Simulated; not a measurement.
Records of electronic-structure calculations.

### Bare NaCl nanocube (64 atoms): geometry optimisation

The cell holds 64 atoms: 32 Cl and 32 Na. Its edges and angles: a = 18.460 Å, b = 18.460 Å, c = 18.460 Å, α = 90.0°, β = 90.0°, γ = 90.0°. It derives from NaCl (rock-salt). block of 4 x 4 x 4 atoms cut along {100} from rock-salt NaCl (a = 5.64 A), 10 A of vacuum; minimised with a classical potential; then relaxed. Vacuum lies along a, b and c.

| Item | Value |
| --- | --- |
| method | Kohn-Sham DFT, PBEsol, PAW (set soft_2), plane waves |
| program | unnamed code |
| settings of one run | cutoff 420 eV, 1×1×1 k-mesh, fixed occupations |
| cost | 3 runs, 1.7 min in all on 4 threads of Intel Xeon 6975P-C (Granite Rapids), shared host (the runs of this entry) |
| notes | The program’s warnings: xc potential rough in thin density. The highest filled and lowest empty levels differ by 4.81 eV (at Γ alone); a semilocal functional tends to put such gaps too low. The name gives the shape as built, which the classical minimisation can have changed. |
| energy change in the relaxation | -11.91 meV/atom |
| r.m.s. displacement | 0.098 Å |
| largest displacement | 0.146 Å |
| free energy per atom | -1269.9965 eV/atom |
| r.m.s. force component | 0.01178 eV/Å |
| spacing of highest filled and lowest empty level | 4.809 eV |
| wall time of the 3 DFT runs | 1.7 min |

Relaxation lowers the energy by 11.9 meV/atom and moves atoms by 0.098 Å r.m.s.; the r.m.s. force component goes from 0.16 to 0.012 eV/Å, and the gap from 4.53 to 4.81 eV. By the final cutoffs no bond was broken or made. First to last step the energy falls by 0.762 eV; the largest move, 0.15 Å, is that of Na4, with 3 other atoms within 2 % of it.

[Hosts, paths, dates, database ids (printed as entryN), source tags and the programs' standing remarks are cut or masked in the printed files.]
